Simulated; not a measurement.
# How the conductance of TaC/SiC/TaC changes with thickness

Aim: the conductance of TaC/SiC/TaC junctions as the barrier thickens. Both electrodes are TaC rock salt(111); the barrier is SiC zinc blende(111) (whole bilayers). In the first transport cell, after relaxation, the nearest pair of electrode and barrier is C–C at 3.03 Å, at a slant, too long for a bond, at the lower face and C–Si at 1.86 Å, along the normal, at the upper one. A gap without bonds adds to the barrier. All share a net of side 3.168 Å, which strains the lower electrode by +0.0 % and the barrier by +2.3 %, against typed lattice constants near PBE's. The first steps treat the bulk electrodes alone.

Method: PBE DFT, plane waves, PAW files, in the first sound run; inputs show where later runs differ.

Most raw output is cut from this account.

**1. The starting structure**

Symmetry: Fm-3m, No. 225, cubic system. The conventional cell has a = 4.480 Å, b = 4.480 Å, c = 4.480 Å, α = 90.00°, β = 90.00°, γ = 90.00°. Nearest to Ta lie 6 C at 2.24 Å. C has 6 Ta at 2.24 Å nearest. Farther neighbours are not listed.

**2. The strained electrode**

The electrode is held to the junction's net and relaxed along the normal; its spacing is used for the ideal lead layers.

Contents of input.yaml:

```yaml
crystal:
  lattice:
    - [3.168, 0.0, 0.0]
    - [-1.584, 2.7435684792, 0.0]
    - [0.0, 0.0, 7.7593104968]
  atoms:
    - { symbol: Ta, position: [0.0, 0.0, 0.0] }
    - { symbol: C, position: [0.3333333333, 0.6666666667, 0.1666666667] }
    - { symbol: Ta, position: [0.6666666667, 0.3333333333, 0.3333333333] }
    - { symbol: C, position: [0.0, 0.0, 0.5] }
    - { symbol: Ta, position: [0.3333333333, 0.6666666667, 0.6666666667] }
    - { symbol: C, position: [0.6666666667, 0.3333333333, 0.8333333333] }
kpoints:
  mp_grid: { grid: [12, 12, 4] }
scf:
  occupations: { method: fermi_dirac, width: 0.1 }
  max_iter: 150
hamiltonian:
  xc: pbe
relax:
  f_tol: 0.01
  max_steps: 40
  cell: { fix: [a, b, angles] }
```

Run with:

```console
$ dft run input.yaml --threads 4 --pin off --max-ram 12288MiB --backend cpu --events-out ev --progress --plain --runs-dir out
```

Elapsed: 5.3 s, on 4 threads of Arm Neoverse V2, shared host; peak memory 0.45 GiB; 20 s of CPU time.

Relaxation path:

```csv
step,energy less that of the first step (eV),largest force component (eV/Å),pressure (GPa),volume (Å³)
1,0.0000,0.0000,-0.92,67.44
2,-0.0003,0.0000,0.25,67.20
3,-0.0006,0.0000,-0.38,67.33
4*,-0.0004,0.0000,-0.38,67.33
```

Relaxation steps marked * repeat the geometry before them on a plane-wave basis chosen anew for their cell, so energy and pressure can jump there. Relaxation step 2 was tried and not accepted.

Forces are held to the 36 operations that the run works with; a distortion that breaks them can't arise in this run.

```csv
cell as run,before,after,change
a (Å),3.168,3.168,+0.0 %
b (Å),3.168,3.168,+0.0 %
c (Å),7.759,7.746,-0.2 %
volume (Å³/atom),11.24,11.22,-0.2 %
```

Final coordinates:

```xyz
6
Lattice="3.1680 0.0000 0.0000 -1.5840 2.7436 0.0000 0.0000 0.0000 7.7463" Properties=species:S:1:pos:R:3 pbc="T T T"
Ta    0.0000    0.0000    0.0000
C     0.0000    1.8290    1.2910
Ta    1.5840    0.9145    2.5821
C     0.0000    0.0000    3.8731
Ta    0.0000    1.8290    5.1642
C     1.5840    0.9145    6.4552
```

Numbers from this step:

```
free energy  : -30553.1935 eV
Fermi energy : 19.70 eV
pressure     : -0.3835 GPa
```

**3. Relaxing the interfaces**

System of this step: TaC/SiC/TaC. The cell holds 14 atoms: 4 Ta, 7 C and 3 Si. Cell: a = 3.168 Å, b = 3.168 Å, c = 32.378 Å, α = 90.0°, β = 90.0°, γ = 120.0°. Vacuum lies along c.

The starting distances are typed guesses, too rough for a quantity that is exponential in distance. A short slab in vacuum serves: only the barrier and the layers next to it are taken over, and later cells can add or drop layers in the barrier's middle. The dipole correction removes the field that unlike faces would set up across the vacuum.

Contents of input.yaml:

```yaml
crystal:
  lattice:
    - [3.168, 0.0, 0.0]
    - [-1.584, 2.7435684792, 0.0]
    - [0.0, 0.0, 32.3779568915]
  atoms:
    - { symbol: Ta, position: [0.33333333, 0.66666667, 0.2470816805] }
    - { symbol: C, position: [0.66666667, 0.33333333, 0.2870230029] }
    - { symbol: Ta, position: [0.0, 0.0, 0.3269643254] }
    - { symbol: C, position: [0.33333333, 0.66666667, 0.3669056478] }
    - { symbol: C, position: [0.66666667, 0.33333333, 0.4008793789] }
    - { symbol: Si, position: [0.0, 0.0, 0.4200921978] }
    - { symbol: C, position: [0.0, 0.0, 0.4777306544] }
    - { symbol: Si, position: [0.33333333, 0.66666667, 0.4969434733] }
    - { symbol: C, position: [0.33333333, 0.66666667, 0.55458193] }
    - { symbol: Si, position: [0.66666667, 0.33333333, 0.5737947489] }
    - { symbol: C, position: [0.66666667, 0.33333333, 0.6330943522] }
    - { symbol: Ta, position: [0.0, 0.0, 0.6730356746] }
    - { symbol: C, position: [0.33333333, 0.66666667, 0.7129769971] }
    - { symbol: Ta, position: [0.66666667, 0.33333333, 0.7529183195] }
kpoints:
  mp_grid: { grid: [8, 8, 1] }
scf:
  occupations: { method: fermi_dirac, width: 0.1 }
  max_iter: 150
hamiltonian:
  xc: pbe
efield:
  axis: 3
  dipole_correction: true
relax:
  f_tol: 0.04
  max_steps: 60
output:
  forces: true
```

It took 23 s on 4 threads; peak memory 0.73 GiB; 91 s of CPU time.

Relaxation path:

```csv
step,energy less that of the first step (eV),largest force component (eV/Å)
1,0.0000,3.4862
2,-1.4478,2.8110
3,-2.2772,2.3090
4,-2.7106,0.5645
5,-2.8044,0.1867
6,-2.7975,0.7014
7,-2.8228,0.0550
8,-2.8248,0.0287
```

Relaxation step 6 was tried and not accepted.

Forces are held to the 6 operations that the run works with; a distortion that breaks them can't arise in this run.

The atoms that moved most (Å):

```csv
atom,dx,dy,dz,length
C4,0.000,0.000,-0.824,0.824
C2,0.000,0.000,-0.751,0.751
Ta3,0.000,0.000,-0.524,0.524
Ta1,0.000,0.000,-0.508,0.508
C5,0.000,0.000,0.488,0.488
Si10,0.000,0.000,0.333,0.333
C9,0.000,0.000,0.330,0.330
C7,0.000,0.000,0.318,0.318
```

The relaxed structure:

```cif
data_structure
_symmetry_space_group_name_H-M 'P 1'
_symmetry_Int_Tables_number 1
_cell_length_a 3.1680
_cell_length_b 3.1680
_cell_length_c 32.3780
_cell_angle_alpha 90.000
_cell_angle_beta 90.000
_cell_angle_gamma 120.000
_cell_volume 281.42
loop_
_atom_site_label
_atom_site_type_symbol
_atom_site_fract_x
_atom_site_fract_y
_atom_site_fract_z
_atom_site_occupancy
Ta1 Ta 0.33333 0.66667 0.23139 1
C2 C 0.66667 0.33333 0.26384 1
Ta3 Ta 0.00000 0.00000 0.31077 1
C4 C 0.33333 0.66667 0.34145 1
C5 C 0.66667 0.33333 0.41595 1
Si6 Si 0.00000 0.00000 0.42662 1
C7 C 0.00000 0.00000 0.48755 1
Si8 Si 0.33333 0.66667 0.50618 1
C9 C 0.33333 0.66667 0.56477 1
Si10 Si 0.66667 0.33333 0.58408 1
C11 C 0.66667 0.33333 0.64142 1
Ta12 Ta 0.00000 0.00000 0.67618 1
C13 C 0.33333 0.66667 0.71950 1
Ta14 Ta 0.66667 0.33333 0.75434 1
```

This step gave:

| Item | Value |
| --- | --- |
| free energy | -43389.7435 eV |
| Fermi energy | 5.978 eV |

The largest force component on a free atom ends at 0.029 eV/Å. At one or more of this run's solves the program warned of density in the dipole ramp over its bound, where dipole, forces and levels can be off.

**4. Transmission over a wide range of energy**

This step: PBE DFT, plane waves, PAW files; ballistic transmission by layer matching between semi-infinite leads.

System of this step: TaC/SiC/TaC. The cell holds 36 atoms: 19 C, 14 Ta and 3 Si. Its edges and angles: a = 3.168 Å, b = 3.168 Å, c = 59.398 Å, α = 90.0°, β = 90.0°, γ = 120.0°. Regions: left electrode, 15 atoms (8 C and 7 Ta); barrier, 6 atoms (3 C and 3 Si); right electrode, 15 atoms (8 C and 7 Ta). Vacuum lies along c.

The relaxed core is set between ideal electrode layers (this cell holds 6 atomic planes between the electrodes; where that differs from the relaxed slab, whole periods were copied in or cut out without a new relaxation), which the solver continues as semi-infinite leads. A wide energy window on a coarse mesh (12×12) shows where the Fermi level lies against the barrier's bands; the projected density of states shows how far the metals' states reach in.

Contents of input.yaml:

```yaml
crystal:
  lattice:
    - [3.168, 0.0, 0.0]
    - [-1.584, 2.7435684792, 0.0]
    - [0.0, 0.0, 59.3984300165]
  atoms:
    - { symbol: C, position: [0.66666667, 0.33333333, 0.1178482327] }
    - { symbol: Ta, position: [0.0, 0.0, 0.139583573] }
    - { symbol: C, position: [0.33333333, 0.66666667, 0.1613189134] }
    - { symbol: Ta, position: [0.66666667, 0.33333333, 0.1830542537] }
    - { symbol: C, position: [0.0, 0.0, 0.204789594] }
    - { symbol: Ta, position: [0.33333333, 0.66666667, 0.2265249344] }
    - { symbol: C, position: [0.66666667, 0.33333333, 0.2482602747] }
    - { symbol: Ta, position: [0.0, 0.0, 0.2699956151] }
[... 24 atom lines left out ...]
    - { symbol: Ta, position: [0.33333333, 0.66666667, 0.8169457463] }
    - { symbol: C, position: [0.66666667, 0.33333333, 0.8386810866] }
    - { symbol: Ta, position: [0.0, 0.0, 0.860416427] }
    - { symbol: C, position: [0.33333333, 0.66666667, 0.8821517673] }
kpoints:
  mp_grid: { grid: [12, 12, 1] }
scf:
  occupations: { method: fermi_dirac, width: 0.1 }
  max_iter: 150
hamiltonian:
  xc: pbe
output:
  transmission:
    kmesh: [12, 12]
    e_range: [-3, 3]
    de: 0.1
    leads: [[6, 8], [28, 30]]
  dos: { projected: true, e_range: [-6, 5], de: 0.05 }
  write_potential: true
  write_density: true
  volumetric_format: npy
  elf: true
```

The job ended after 2.3 min (4 threads; peak memory 3 GiB).

This step gave:

```yaml
free_energy: -145732.2858 eV
fermi_energy: 11.63 eV
level_to_which_the_leads_are_filled: 0 eV from the Fermi level
transmission_at_the_fermi_level_a_spin_zone_mean: 0.1269
channels_of_the_lower_lead: 1.208
channels_of_the_upper_lead: 1.208
potential_step_in_the_lower_lead: 80.6 meV
potential_step_in_the_upper_lead: 82.1 meV
```

One spin. Transmission, zone mean against energy, zero at the Fermi level:

energy (eV), transmission, zone mean and a bar:
```
    -3.00      0.186 #############################
    -2.80      0.191 ##############################
    -2.70      0.162 #########################
    -2.50      0.187 #############################
    -2.40      0.112 #################
    -2.10      0.058 #########
    -1.90      0.140 ######################
    -1.60      0.092 ##############
    -1.30      0.132 #####################
    -1.20      0.184 #############################
    -1.00      0.129 ####################
    -0.70      0.031 #####
    -0.40      0.059 #########
    -0.10      0.123 ###################
     0.00      0.127 ####################
     0.10      0.137 ######################
     0.40      0.185 #############################
     0.70      0.032 #####
     1.00      0.013 ##
     1.30      0.007 #
     1.60      0.003 
     1.90      0.002 
     2.10      0.016 ##
     2.40      0.058 #########
     2.70      0.023 ###
     3.00      0.075 ############
```

One spin. Open channels, zone mean against energy, zero at the Fermi level:

```csv
energy (eV),lower lead,upper lead
-3.00,0.833,0.833
-2.80,0.792,0.792
-2.70,0.625,0.708
-2.50,0.625,0.625
-2.40,0.417,0.417
-2.20,0.333,0.417
-2.00,0.292,0.292
-1.90,0.375,0.375
-1.70,0.542,0.542
-1.50,0.583,0.583
-1.40,0.625,0.583
-1.20,0.854,0.854
-1.10,0.938,0.938
-0.90,0.938,0.938
-0.70,1.05,1.05
-0.60,1.05,1.05
-0.40,1.17,1.17
-0.20,1.25,1.25
-0.10,1.21,1.21
0.00,1.21,1.21
0.10,1.38,1.38
0.20,1.38,1.38
0.40,1.38,1.38
0.60,1.42,1.42
0.70,1.56,1.56
0.90,1.68,1.68
1.10,1.85,1.85
1.20,1.93,1.93
1.40,1.89,1.89
1.50,1.56,1.64
1.70,1.85,1.81
1.90,2.18,1.93
2.00,2.26,2.26
2.20,2.39,2.39
2.40,2.43,2.51
2.50,2.35,2.35
2.70,2.44,2.44
2.80,2.35,2.35
3.00,2.15,2.19
```

Transmission over k1 and k2. At 0.0000 eV from the Fermi level.

Ten even steps from '_' (0.000) to '@' (0.750):
```
::--::____::--::________
__::==..__..==::________
::__..::____::..__::____
________________________
::::..____@@@@____..::::
----==::__@@@@@@__::==--
::::::..____@@@@____..::
________________________
::____::__..::____::..__
__________::==..__..==::
::________::--::____::--
--::__::__::--::__::__::
```
Columns: k1 (b1) from -0.5 to 0.417; rows upwards: k2 (b2) from -0.5 to 0.417.

Open channels of the lower lead over k1 and k2. At 0.0000 eV from the Fermi level.

Values, 12 rows by 12 columns:
```
1.00 1.00 1.00 2.00 2.00 1.00 1.00 1.00 1.00 1.00 1.00 1.00
1.00 1.00 1.00 1.00 1.00 1.00 1.00 1.00 1.00 1.00 0.00 1.00
2.00 2.00 1.00 1.00 1.00 1.00 1.00 1.00 2.00 2.00 1.00 1.00
1.00 2.00 1.00 1.00 2.00 1.00 2.00 1.00 1.00 2.00 1.00 1.00
1.00 1.00 1.00 1.00 1.00 2.00 2.00 1.00 1.00 1.00 1.00 1.00
1.00 1.00 1.00 1.00 2.00 2.00 3.00 2.00 2.00 1.00 1.00 1.00
1.00 1.00 1.00 1.00 1.00 1.00 2.00 2.00 1.00 1.00 1.00 1.00
1.00 1.00 1.00 2.00 1.00 1.00 2.00 1.00 2.00 1.00 1.00 2.00
2.00 1.00 1.00 2.00 2.00 1.00 1.00 1.00 1.00 1.00 1.00 2.00
1.00 1.00 0.00 1.00 1.00 1.00 1.00 1.00 1.00 1.00 1.00 1.00
1.00 1.00 1.00 1.00 1.00 1.00 1.00 1.00 2.00 2.00 1.00 1.00
1.00 1.00 1.00 2.00 1.00 1.00 1.00 1.00 1.00 2.00 1.00 1.00
```
Columns: k1 (b1) from -0.5 to 0.417; rows upwards: k2 (b2) from -0.5 to 0.417.

Projected DOS an atom over height of the atomic layer and energy from the Fermi level. Layers: C Ta C Ta C Ta C Ta C Ta C Ta C Ta C SiC C Si C Si C Ta C Ta C Ta C Ta C Ta C Ta C Ta C; projections on atoms miss part of the total, and the computed bands can run out at the top of the range; a column is the mean of 3 neighbouring layers, the last of those left over.

Ten even steps from '_' (0.02 states/eV) to '@' (1.86 states/eV), each cell a mean:
```
--++--++::____==--++----
::==::==..____==--==::--
..--::--..____--::--..::
..::..--..____::..--....
..::..::..____::..::..::
..::..::______....::....
............__........::
--..........__....::..++
--......==____........++
--......++..--........--
::..__..--..--........==
..________....________::
..________----..______::
--....__..::::........==
....__..::::==....__..::
........::::::::........
--::::::--::..::::::--::
====--==++::::++----++::
--##**##--::..########..
::##@@##::::::==%%@@**..
..::..........::::..::__
__......______........__
```
Columns: height of the atomic layer (Å) from 8.29 to 51.8 (not evenly spaced); rows upwards: energy from the Fermi level (eV) from -6 to 2.95.

ELF in the ca plane at fractional y = 0.000, with atoms of Ta and C and Si within 0.2 Å of it. It is the smooth field of the valence electrons, not physical close to the nuclei.

Values, 5 rows by 16 columns, each cell a mean:
```
0.35 0.64 0.60 0.53 0.07 0.17 0.10 0.21 0.57 0.40 0.23 0.46 0.60 0.56 0.22 0.33
0.74 0.31 0.63 0.49 0.41 0.70 0.30 0.54 0.30 0.37 0.37 0.20 0.52 0.25 0.29 0.44
0.69 0.18 0.37 0.37 0.60 0.87 0.40 0.67 0.39 0.53 0.41 0.24 0.26 0.22 0.33 0.62
0.69 0.42 0.73 0.53 0.28 0.53 0.23 0.41 0.40 0.34 0.33 0.25 0.65 0.32 0.27 0.36
0.26 0.70 0.44 0.50 0.04 0.08 0.07 0.19 0.48 0.42 0.19 0.53 0.44 0.61 0.20 0.36
```
Columns run along c (16.0 Å, from fractional 0.46 to 0.72 of the cell), rows up along a (3.2 Å). Atoms in or near the plane, at fractional coordinates: Si at (0.46, 0.00), C at (0.50, 0.00), Ta at (0.60, 0.00), C at (0.66, 0.00).

Electrostatic potential energy in the ca plane at fractional y = 0.000, with atoms of Ta and C and Si within 0.2 Å of it. With pseudopotentials it is smooth inside the atoms' cores, unlike the true potential.

Values in eV, 5 rows by 16 columns, each cell a mean:
```
 18  18  18  18  18  18  17  -6 -38   1  11   1 -19  10  10 -20
 18  18  18  18  18  18  16   9  -1   9   4   4   8   0   8   4
 18  18  18  18  18  18  16  12  10   9  -1   0   8  -6   6  10
 18  18  18  18  18  18  17   5 -12   7   6   5   5   4   9  -3
 18  18  18  18  18  18  17 -11 -44  -1  12  -3 -30  10  10 -26
```
Columns run along c (16.0 Å, from fractional 0.00 to 0.27 of the cell; values clipped at the 3rd and 97th percentile), rows up along a (3.2 Å). Atoms in or near the plane, at fractional coordinates: Ta at (0.14, 0.00), C at (0.20, 0.00).

Valence density in the ca plane at fractional y = 0.000, with atoms of Ta and C and Si within 0.2 Å of it. It is the smooth field of the valence electrons, not physical close to the nuclei.

Ten even steps from '0' (0.1 e/Å³) to '9' (4.3 e/Å³), each cell a mean:
```
23321000002899610000000001133310000000000004
11210000000355200000000000012110000000000001
00000100000001000000001000000000000010000000
00000111110000010000001000000000001111000000
00000111110000000000001000000000000110000000
01110000000122100000001000001100000000000001
12321000001588410000000000123210000000000002
23331000002989710000000001233310000000000005
```
Columns run along c (16.0 Å, from fractional 0.33 to 0.60 of the cell), rows up along a (3.2 Å). Atoms in or near the plane, at fractional coordinates: C at (0.34, 0.00), Ta at (0.40, 0.00), Si at (0.46, 0.00), C at (0.50, 0.00).

At the Fermi level the transmission is 0.13, as a zone mean for one spin on this coarse mesh. At the Fermi level the layers of this cell's barrier hold from 0.036 to 0.78 states an eV and atom. In the worse lead the potential repeats within 82 meV, which the program flags as too much for a lead, so G carries that doubt.

(Continued in part 2 of 3.)

[Logs are printed without paths, hosts, clocks, repeated set-up lines and the standing remarks that a program may print on its own settings, such as how far it seeks lower states.]

[Hosts, paths, dates, database ids (printed as entryN), source tags and the programs' standing remarks are cut or masked in the printed files.]
